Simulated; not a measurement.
# HfTe2 (model cell, started as fluorite): from the cell to its phonons, part 2 of 2

Task: relax HfTe2 (model cell, started as fluorite), then find its harmonic phonons.

DFT PBEsol, scalar-relativistic, plane waves, PAW; PAW set soft_1.

So far. Step 3 (Relaxing to small forces for the phonons): The forces vanish by symmetry and the pressure is 0.000 GPa, within the tolerances set. The cell now holds 28.44 Å³/atom. The relaxed cell has a = 6.988 Å (conventional setting).

The structure was built from a prototype and need not be the compound's stable phase.

### Step 4. Modes at Γ

The zone centre comes first: it holds the modes that light can see, as far as symmetry allows. No field response is asked, since the mesh shows no gap.

Contents of input.yaml:

```yaml
crystal:
  lattice:
    - [0.0, 3.4941924676, 3.4941924676]
    - [3.4941924676, 0.0, 3.4941924676]
    - [3.4941924676, 3.4941924676, 0.0]
  atoms:
    - { symbol: Hf, position: [0.0, 0.0, 0.0] }
    - { symbol: Te, position: [0.25, 0.25, 0.25] }
    - { symbol: Te, position: [0.75, 0.75, 0.75] }
kpoints:
  mp_grid: { grid: [12, 12, 12] }
hamiltonian:
  xc: pbesol
  pseudopotentials: { kind: paw, paw: { folder: soft_1 }, xc_functional: pbe }
scf:
  occupations: { method: methfessel_paxton, width: 0.2 }
output:
  eigenvalues: true
phonons:
  method: dfpt
```

The run is started by

```bash
dft run input.yaml --threads 4 --pin off --max-ram 10240MiB --backend cpu --events-out ev --progress --plain --runs-dir out
```

Numbers of over 12 decimals in the logs are rounded to 6 here.

Output:

```text
zone centre: on kpoints.mp_grid the ground state, and the responses unless they are solved on pairs of k-points, stand on 163 of the mesh's 1728 k-points, reduced under 8 symmetry operations, with k and −k counted as one. Each operation leaves every solved displacement unchanged or reverses it
[...]
Crystal: 3 atoms, lattice volume = 85.324 Å³
Basis set: ecut = 420 eV, 1687 PW (Γ), exchange–correlation on 72×72×72 points (8 copies of the dense FFT grid, shifted against one another)
Bands: 35, of which v1, the nominal top of the filled ones, is band 29 counted from 1 (28 counted from 0)
Symmetry: 48 space group operations
k-points: 163 of 1728 (irreducible under 8 space group operations, time reversal used)
[...]
SCF iter   1: F=—  HF=-29405.740351 eV  |F-HF|=—  |Δ(HF+E_count)|=         —  Δρ=7.94e-2  dr2=1.37e1  ethr=3.10e-3  ⟨swp⟩=5.9  Hψ=21654  notcnv=0
[...]
SCF iter  14: F=-29403.283134 eV  HF=-29403.283134 eV  |F-HF|=7.28e-12  |Δ(HF+E_count)|=  7.28e-12  S|Δr|=    0.00e0  Δρ=1.87e-8  dr2=2.08e-13  ethr=1.00e-12  ⟨swp⟩=5.9  Hψ=24581  notcnv=0
SCF 1 converged in 14 iterations: F = -29403.283134 eV  dr2 = 2.08e-13
[...]
DFPT response loops at Γ: preconditioner auto → Kerker (q_TF=auto, 2.558 Å⁻¹) (partly filled bands, converged f_vac=0.072); β = 1.00, the filter's whole step (`scf.mixing.beta` (0.50) is not read by the response loops under this deck's `scf.mixing.preconditioner`; to damp them name `kerker` or `kerker_dos`, under which they read `scf.mixing.beta`, and type it under 1.00, their step now; both keys bind the ground state too); Broyden in place of MSR1
SCF converged after 14 iterations
[...]
Free energy (F): -29403.283134 eV
[...]
Internal energy: -29403.292039 eV  (E = F + TS)
E sigma→0 (E₀):  -29403.285361 eV
Entropy (-TS):   0.008904 eV (2.968 meV/atom)
Fermi energy:    12.315039 eV
[...]
--- Band table (eV; the first three rows and the last of 163) ---
  k-point 0: bands = [... 25 lower, 7.5504, 11.8134, 11.8134, 11.8134, 12.2248, 12.2248, 15.1888, 15.2227, ... 2 higher]
  k-point 1: bands = [... 25 lower, 7.7012, 11.3894, 11.3894, 11.4608, 12.6002, 12.6002, 14.7386, 15.2229, ... 2 higher]
  k-point 2: bands = [... 25 lower, 8.0865, 10.7042, 10.8446, 10.8446, 12.9321, 12.9321, 14.1930, 15.3274, ... 2 higher]
  k-point 162: bands = [... 25 lower, 9.1882, 9.1882, 10.8822, 12.5286, 13.0623, 13.1490, 14.5242, 14.5242, ... 2 higher]
--- Phonons (Γ-DFPT): 2 representative perturbations + reference, on 163 of 1728 k-points (Σ response iterations 6) ---
  k mesh reduced under 8 symmetry operations, with k and −k counted as one. Each operation leaves every solved displacement unchanged or reverses it
  ASR residual: 8.545e-5 → 0.000e0 eV/Å²; symmetrization residual: 3.287e-6 eV/Å²
  ASR residual per site (eV/Å²): 6.68e-5 8.55e-5 8.55e-5
  Γ frequencies (cm⁻¹): 0.00 0.00 0.00 101.29 101.29 101.29 121.29 121.29 121.29
  non-analytic LO–TO correction: not included (Born effective charges unavailable; polar crystals: no LO–TO splitting at Γ)
```

Elapsed: 52 s, on 4 threads of Arm Neoverse V1, shared host; peak memory 1.7 GiB; 3.3 min of CPU time.

Numbers from this step:

```yaml
sum_rule_residual_before_enforcement: 8.55e-5 eV/Å²
point_group: m-3m
highest_optical_mode_at_the_zone_centre_no_lo_to_term: 121.3 cm⁻¹
lowest_optical_zone_centre_mode: 101.3 cm⁻¹
```

Patterns of degenerate modes are one choice out of their space. The modes at Γ (shares of kinetic energy by element, %):

```csv
mode,frequency (cm⁻¹),symmetry,Hf %,Te %
1,0.0,acoustic,41,59
2,0.0,acoustic,41,59
3,0.0,acoustic,41,59
4,101.3,T1u,59,41
5,101.3,T1u,59,41
6,101.3,T1u,59,41
7,121.3,T2g,0,100
8,121.3,T2g,0,100
9,121.3,T2g,0,100
```

Displacements in mode 4 (101.3 cm⁻¹), the largest set to 1:
```
Hf1  0.00  0.00  1.00
Te2  0.00  0.00 -0.70
Te3  0.00  0.00 -0.70
```

Displacements in mode 8 (121.3 cm⁻¹), the largest set to 1:
```
Hf1  0.00  0.00  0.00
Te2  0.00  0.34  1.00
Te3  0.00 -0.34 -1.00
```

Before it was imposed, the acoustic sum rule was missed by 8.5e-5 eV/Å². Small misses are needed for a sound result but don't prove that mesh and cutoff are converged. The lowest optical mode is real, 101 cm⁻¹.

### Step 5. Phonons on a q mesh

Stability and thermal properties need the whole zone. Linear response on a 4×4×4 q mesh gives force constants as far as a supercell of that size would.

Edit input.yaml of step 4 so:

```diff
@@ -20 +20,8 @@
   method: dfpt
+  qmesh: [4, 4, 4]
+  temperatures: { t_max: 1000, t_step: 50 }
+  qpath:
+    path:
+      - [[0.0, 0.0, 0.0], [0.5, 0.0, 0.5], [0.625, 0.25, 0.625]]
+      - [[0.375, 0.375, 0.75], [0.0, 0.0, 0.0], [0.5, 0.5, 0.5], [0.5, 0.25, 0.75], [0.5, 0.0, 0.5]]
+    npoints: 10
```

Output:

```text
Warning: phonons: the dynamical matrix that this run interpolates holds no multipole term above the dipole-dipole one, and a site of this crystal is no centre of inversion, so its interpolated transverse optical and acoustic branches and sound speeds can stay off near Gamma, and the density of states and the thermodynamics with them. What a run solves at a wave vector of phonons.qpoints, Gamma apart, where the deck admits one, is free of this, and under fd what a larger phonons.supercell samples
[...]
Crystal: 3 atoms, lattice volume = 85.324 Å³
Basis set: ecut = 420 eV, 1687 PW (Γ), exchange–correlation on 72×72×72 points (8 copies of the dense FFT grid, shifted against one another)
Bands: 35, of which v1, the nominal top of the filled ones, is band 29 counted from 1 (28 counted from 0)
Symmetry: 48 space group operations
k-points: 72 of 1728
[...]
SCF iter   1: F=—  HF=-29405.740341 eV  |F-HF|=—  |Δ(HF+E_count)|=         —  Δρ=7.94e-2  dr2=1.37e1  ethr=3.10e-3  ⟨swp⟩=5.9  Hψ=9529  notcnv=0
[...]
SCF iter  14: F=-29403.283134 eV  HF=-29403.283134 eV  |F-HF|=3.64e-12  |Δ(HF+E_count)|=  3.64e-12  S|Δr|=    0.00e0  Δρ=1.88e-8  dr2=2.11e-13  ethr=1.00e-12  ⟨swp⟩=5.8  Hψ=10847  notcnv=0
SCF 1 converged in 14 iterations: F = -29403.283134 eV  dr2 = 2.11e-13
[...]
SCF iter   6: F=-29403.283134 eV  HF=-29403.283134 eV  |F-HF|=0.00e0  |Δ(HF+E_count)|=  7.28e-12  S|Δr|=    0.00e0  Δρ=1.05e-7  dr2=5.88e-12  ethr=1.00e-12  ⟨swp⟩=2.5  Hψ=5249  notcnv=0
SCF 2 converged in 6 iterations: F = -29403.283134 eV  dr2 = 5.88e-12
phonons: the bands overlap, so this run is a metal and interpolates without the dipole-dipole term. If the crystal is really an insulator or semiconductor, its LO-TO splitting is missing
NSCF: frozen V_eff on 72 k-points
[...]
DFPT response loops at q = (0, 0, 0) (fractional): preconditioner auto → Kerker (q_TF=auto, 2.558 Å⁻¹) (partly filled bands, converged f_vac=0.072); β = 1.00, the filter's whole step (`scf.mixing.beta` (0.50) is not read by the response loops under this deck's `scf.mixing.preconditioner`; to damp them name `kerker` or `kerker_dos`, under which they read `scf.mixing.beta`, and type it under 1.00, their step now; both keys bind the ground state too); Broyden in place of MSR1
[...]
phonons.qmesh, q = [0.0000, 0.2500, -0.5000]: its response loops start from zero, take more passes and end by a threshold: the memory limit or budget leaves too little room for the subspace of the ground state's own states beside the solves, or none could be made (phonons.method)
[...]
SCF converged after 14 iterations
[...]
Free energy (F): -29403.283134 eV
[...]
Internal energy: -29403.292039 eV  (E = F + TS)
E sigma→0 (E₀):  -29403.285361 eV
Entropy (-TS):   0.008904 eV (2.968 meV/atom)
Fermi energy:    12.315039 eV
[...]
--- Band table (eV; the first three rows and the last of 72) ---
  k-point 0: bands = [... 25 lower, 7.5504, 11.8134, 11.8134, 11.8134, 12.2248, 12.2248, 15.1888, 15.2227, ... 2 higher]
  k-point 1: bands = [... 25 lower, 7.7012, 11.3894, 11.3894, 11.4608, 12.6002, 12.6002, 14.7386, 15.2229, ... 2 higher]
  k-point 2: bands = [... 25 lower, 8.0865, 10.7042, 10.8446, 10.8446, 12.9321, 12.9321, 14.1930, 15.3274, ... 2 higher]
  k-point 71: bands = [... 25 lower, 9.1882, 9.1882, 10.8822, 12.5286, 13.0623, 13.1490, 14.5242, 14.5242, ... 2 higher]
--- Phonons (Γ-DFPT): 2 representative perturbations + reference (Σ response iterations 6) ---
  ASR residual: 8.506e-5 → 0.000e0 eV/Å²; symmetrization residual: 3.413e-6 eV/Å²
  ASR residual per site (eV/Å²): 6.59e-5 8.51e-5 8.51e-5
  Γ frequencies (cm⁻¹): 0.00 0.00 0.00 101.29 101.29 101.29 121.29 121.29 121.29
--- Phonons (arbitrary-q DFPT): 8 irreducible q on the 4×4×4 mesh ---
  q = [0.0000, 0.0000, 0.0000] (star 1, of the zone-centre solve; hermiticity 1.54e-6, symmetrization 6.30e-12): -0.00 -0.00 0.00 101.29 101.29 101.29 121.29 121.29 121.29
  q = [0.0000, 0.0000, 0.2500] (star 8, 2 solved perturbations on 936 of 1728 k-point pairs; hermiticity 5.52e-6, symmetrization 7.91e-12): 30.83 30.83 56.97 95.00 102.35 102.35 112.57 117.48 117.48
[...]
q = [0.0000, 0.2500, 0.2500] (star 6, 4 solved perturbations in 1608 linear systems a pass and spin channel, the states on 510 of 1728 k-point pairs; hermiticity 3.34e-6, symmetrization 1.38e-12): 13.50 13.50 78.77 81.15 86.72 86.72 121.53 125.16 125.16
[...]
sum rule: each row above includes the acoustic sum rule's correction from the zone centre's row sums; it moved no ω² by more than (0.43 cm⁻¹)²
  mesh force constants: q→R imaginary residual 8.83e-18; ASR residual 8.506e-5 → 0.000e0 eV/Å²; symmetrization residual 4.441e-15 eV/Å²
  interpolated dispersion: 62 rows × 9 modes
  density of states and harmonic sums: on the 16×16×16 q-mesh, interpolated from the force constants of a 4×4×4 supercell (no non-analytic term)
  largest difference from the sums on the solved wave vectors: F 5.32e-2 eV, S 6.05e-5 and C_V 9.25e-6 eV/K
  zero-point energy: 0.045803 eV/cell   skipped modes (ω ≤ 0): 42, of them read as no rigid motion or as one in doubt: 39 (2.717e-1 modes/cell left out, lowest -107.54 cm⁻¹)   left out of the sums: 3.03e-2 of the cell's modes: C_V's classical limit lies that fraction below 3 k_B per atom; for a crystal, a wire or a layer, F and S can be off by more, and a phonons.interpolated_qmesh denser along its periods is the remedy for the sampling
```

The job ended after 49 min (4 threads; peak memory 7.5 GiB).

Numbers from this step:

```
sum-rule residual before enforcement                    : 8.51e-5 eV/Å²
lowest frequency on the path                            : -107.5 cm⁻¹
highest frequency on the path or at a solved wavevector : 144.5 cm⁻¹
lowest mode on the q mesh (acoustic modes at Γ apart)   : -107.5 cm⁻¹
```

Frequencies (cm⁻¹) solved at each irreducible wavevector; negative means imaginary. Frequencies by wavevector, by row:

```csv
q in reciprocal lattice units,star,mode 1,mode 2,mode 3,mode 4,mode 5,mode 6,mode 7,mode 8,mode 9
0 0 0,1,0,0,0,101.3,101.3,101.3,121.3,121.3,121.3
0 0 0.25,8,30.8,30.8,57,95,102.3,102.3,112.6,117.5,117.5
0 0 -0.5,4,38.9,38.9,83.4,98,104.7,104.7,105.5,109.9,109.9
0 0.25 0.25,6,13.5,13.5,78.8,81.2,86.7,86.7,121.5,125.2,125.2
0 0.25 -0.5,24,11.3,31.4,47.8,71.8,85,94.1,120,121.3,132.6
0 0.25 -0.25,12,25.1,45.9,69.7,80.7,96.2,100.3,109.3,111.3,128.1
0 -0.5 -0.5,3,-107.5,18.9,18.9,75.2,75.2,101,126.2,126.2,144.5
0.25 -0.5 -0.25,6,-25.9,28.9,47.9,65,65,107.5,107.5,133.2,134.4
```

Interpolated from a 4×4×4 q mesh. The phonon branches at the labelled points (cm⁻¹):

```csv
point,branch 1,branch 2,branch 3,branch 4,branch 5,branch 6,branch 7,branch 8,branch 9
Γ,0,0,0,101,101,101,121,121,121
halfway,14,14,79,81,87,87,122,125,125
X,-108,19,19,75,75,101,126,126,144
halfway,-95,25,29,72,77,100,124,125,143
U,-61,35,46,65,82,98,120,122,139
jump to K,-61,35,46,65,82,98,120,122,139
halfway,14,43,66,90,103,104,107,110,125
Γ,0,0,0,101,101,101,121,121,121
halfway,31,31,57,95,102,102,113,118,118
L,39,39,83,98,105,105,105,110,110
halfway,37,40,65,73,83,104,106,125,127
W,-26,29,48,65,65,108,108,133,134
halfway,-84,25,39,69,76,100,120,127,142
X,-108,19,19,75,75,101,126,126,144
```

The phonon branches as a text plot (rows in cm⁻¹):

```
    139 |        ***********                              *******
    129 |    ************   *****                    ************
    118 |*******        *****    **************   ****      ***
    108 |  **               *********       ****************
     97 |******  *************** *******************        *****
     87 |    ****         ***  **               *** ***
     76 |      * *********   **               **   ******   *****
     66 |    **         *********            *        ********
     55 |   *              *     *          *          *   **
     45 |       *        ******** **       *         ******  *
     34 |  *            ***      ****     * **************    *
     24 |        ********   ****    *    ***              *******
     13 | *  ****               *    *  **
      3 |****                    ********
     -8 |
    -18 |                                                *
    -29 |                  *                              *
    -39 |                                                  *
    -50 |        *
    -60 |                 *                                 *
    -71 |                *                                   *
    -81 |         **    *
    -92 |              *                                      *
   -102 |           ***                                        **
         Γ           X  U|K            Γ         L        W     X
```

The phonon density of states has structure finer than the step of the table below, so its rows give means over 10 cm⁻¹, whole bins alone (the curve runs from -107 to 145 cm⁻¹). Peaks (cm⁻¹: height): 41.0: 0.0922, 77.0: 0.102, 99.0: 0.130, 125.0: 0.166.

Tetrahedra on a 16×16×16 mesh, mean over bins of 2 cm-1. Interpolated from a 4×4×4 q mesh. Table of phonon density of states by wavenumber; means over each step:

```csv
wavenumber (cm⁻¹),phonon density of states (1/cm⁻¹/cell)
-100,0.00115
-90,0.00203
-80,0.00257
-70,0.00299
-60,0.00316
-50,0.00329
-40,0.00300
-30,0.00274
-20,0.00267
-10,0.00270
0,0.00351
10,0.0134
20,0.0351
30,0.0717
40,0.0714
50,0.0211
60,0.0236
70,0.0710
80,0.0783
90,0.0737
100,0.104
110,0.0827
120,0.128
130,0.0761
140,0.0202
```

The partial phonon density of states has structure finer than the step of the table below, so its rows give means over 10 cm⁻¹, whole bins alone (the curve runs from -115 to 158 cm⁻¹). Peaks (cm⁻¹: height): Hf 39.8: 0.0556, 75.9: 0.0499, 98.3: 0.0472; Te 31.2: 0.0311, 75.9: 0.0559, 124.1: 0.141.

Phonopy on the run's constants, 15x15x15 mesh, Gaussian sigma 2.0 cm-1. Interpolated from a 4×4×4 q mesh. Table of partial phonon density of states by wavenumber; means over each step; values in 1/cm⁻¹/cell:

```csv
wavenumber (cm⁻¹),Hf,Te
-110,0,2.1e-4
-100,0,0.00124
-90,0,0.00202
-80,0,0.00311
-70,0,0.00313
-60,7.5e-7,0.00210
-50,2.4e-5,0.00513
-40,3.6e-5,0.00373
-30,2.8e-5,0.00165
-20,8.5e-5,0.00177
-10,8.9e-5,0.00136
0,6.6e-4,9.4e-4
10,0.00478,0.00811
20,0.0203,0.0179
30,0.0445,0.0269
40,0.0454,0.0252
50,0.0109,0.0112
60,0.0109,0.0136
70,0.0360,0.0323
80,0.0338,0.0457
90,0.0280,0.0474
100,0.0376,0.0633
110,0.0130,0.0719
120,0.00893,0.115
130,0.00443,0.0736
140,4.7e-4,0.0203
150,4.3e-6,6.8e-4
```

Symmetry leaves 8 wavevectors to solve. The lowest mode among them, the acoustic zeros apart, lies at q = (0, -0.5, -0.5) and is imaginary, 107.5i cm⁻¹, so the energy falls along it.

### Step 6. Isotope substitution, element Hf, natural mass 178.486 amu

An isotope changes the mass and not the force constants, so no new electronic calculation is needed; the shifts show which modes move this element.

The same force constants with the mass of Hf changed from 178.486 to 173.940 u (phonopy, no LO-TO term). Both lists are sorted by frequency; levels can cross, so a row need not hold one and the same mode. Modes under 3 cm⁻¹ are left out. Isotope shifts, by row:

```csv
q,rank,natural mass (cm⁻¹),changed mass (cm⁻¹)
0 0 0,4,101.3,102.1
0 0 0,5,101.3,102.1
0 0 0,6,101.3,102.1
0 0 0,7,121.3,121.3
0 0 0,8,121.3,121.3
0 0 0,9,121.3,121.3
0 0 0.25,1,30.83,31.03
0 0 0.25,2,30.83,31.03
0 0 0.25,3,56.97,57.36
0 0 0.25,4,95,95.54
0 0 0.25,5,102.3,103
0 0 0.25,6,102.3,103
0 0 0.25,7,112.6,112.6
0 0 0.25,8,117.5,117.5
0 0 0.25,9,117.5,117.5
0 0 -0.5,1,38.94,39.25
0 0 -0.5,2,38.94,39.25
0 0 -0.5,3,83.41,84.44
0 0 -0.5,4,97.95,97.95
0 0 -0.5,5,104.7,105.2
0 0 -0.5,6,104.7,105.2
0 0 -0.5,7,105.5,105.5
0 0 -0.5,8,109.9,109.9
0 0 -0.5,9,109.9,109.9
0 0.25 0.25,1,13.5,13.59
0 0.25 0.25,2,13.5,13.59
0 0.25 0.25,3,78.77,79.56
0 0.25 0.25,4,81.15,81.15
0 0.25 0.25,5,86.72,87.19
0 0.25 0.25,6,86.72,87.19
0 0.25 0.25,7,121.5,121.9
0 0.25 0.25,8,125.2,125.2
0 0.25 0.25,9,125.2,125.2
```

A mode of this element alone would shift by +1.30 %. The highest zone-centre frequency without the field goes from 121.3 to 121.3 cm⁻¹ (+0.0 %). The product of the frequency ratios over all optical modes at Γ is 1.023; the product rule, (m/m′)^(3k/2) (M′/M)^(3/2) with k = 1 such atoms and M the mass of the cell, gives 1.023.

### Step 7. Isotope substitution, element Te, natural mass 127.6 amu

The same for Te, from 127.60 to 129.91 u.

The same force constants with the mass of Te changed from 127.600 to 129.906 u (phonopy, no LO-TO term). Both lists are sorted by frequency; levels can cross, so a row need not hold one and the same mode. Modes under 3 cm⁻¹ are left out. Isotope shifts, by row:

```csv
q,rank,natural mass (cm⁻¹),changed mass (cm⁻¹)
0 0 0,4,101.3,100.9
0 0 0,5,101.3,100.9
0 0 0,6,101.3,100.9
0 0 0,7,121.3,120.2
0 0 0,8,121.3,120.2
0 0 0,9,121.3,120.2
0 0 0.25,1,30.83,30.7
0 0 0.25,2,30.83,30.7
0 0 0.25,3,56.97,56.73
0 0 0.25,4,95,94.52
0 0 0.25,5,102.3,101.9
0 0 0.25,6,102.3,101.9
0 0 0.25,7,112.6,111.6
0 0 0.25,8,117.5,116.4
0 0 0.25,9,117.5,116.4
0 0 -0.5,1,38.94,38.8
0 0 -0.5,2,38.94,38.8
0 0 -0.5,3,83.41,83.38
0 0 -0.5,4,97.95,97.08
0 0 -0.5,5,104.7,104.1
0 0 -0.5,6,104.7,104.1
0 0 -0.5,7,105.5,104.5
0 0 -0.5,8,109.9,109
0 0 -0.5,9,109.9,109
0 0.25 0.25,1,13.5,13.44
0 0.25 0.25,2,13.5,13.44
0 0.25 0.25,3,78.77,78.61
0 0.25 0.25,4,81.15,80.43
0 0.25 0.25,5,86.72,86.27
0 0.25 0.25,6,86.72,86.27
0 0.25 0.25,7,121.5,120.7
0 0.25 0.25,8,125.2,124.1
0 0.25 0.25,9,125.2,124.1
```

A mode of this element alone would shift by -0.89 %. The highest zone-centre frequency without the field goes from 121.3 to 120.2 cm⁻¹ (-0.9 %). The product of the frequency ratios over all optical modes at Γ is 0.963; the product rule, (m/m′)^(3k/2) (M′/M)^(3/2) with k = 2 such atoms and M the mass of the cell, gives 0.963.

### Step 8. What came out

- space group after relaxation (within 0.01 Å): Fm-3m
- volume per atom: 28.4 Å³
- electronic character: no gap on this mesh
- highest optical mode at the zone centre (no LO-TO term): 121 cm⁻¹
- lowest optical zone-centre mode: 101 cm⁻¹
- lowest mode on the q mesh (acoustic modes at Γ apart): -108 cm⁻¹
- highest frequency on the path or at a solved wavevector: 145 cm⁻¹
- imaginary modes on the 4×4×4 q mesh: yes

What this shows: Modes are clearly imaginary (beyond 10i cm⁻¹) at 2 of the 8 irreducible wavevectors, most at q = (0, -0.5, -0.5) (107.5i cm⁻¹), so this structure is not a minimum of the energy. The optical modes at Γ span 101 to 121 cm⁻¹. The highest mode in this list at Γ, 121.3 cm⁻¹, is mostly motion of Te (100 % of the kinetic energy). With no gap, or one that is small against the smearing, the frequencies hang on the k mesh and the smearing, most of all near Kohn anomalies. Spin-orbit coupling is left out, which can matter for the heavy elements here. The PAW files were made for PBE and serve the other functionals too. The starting cell was built on a prototype and not taken from a measurement, so the phase need not exist. These are harmonic frequencies at zero temperature: anharmonic shifts, linewidths and thermal expansion are left out.

[Logs are printed without paths, hosts, clocks, repeated set-up lines and the standing remarks that a program may print on its own settings, such as how far it seeks lower states.]

[Hosts, paths, dates, database ids (printed as entryN), source tags and the programs' standing remarks are cut or masked in the printed files.]
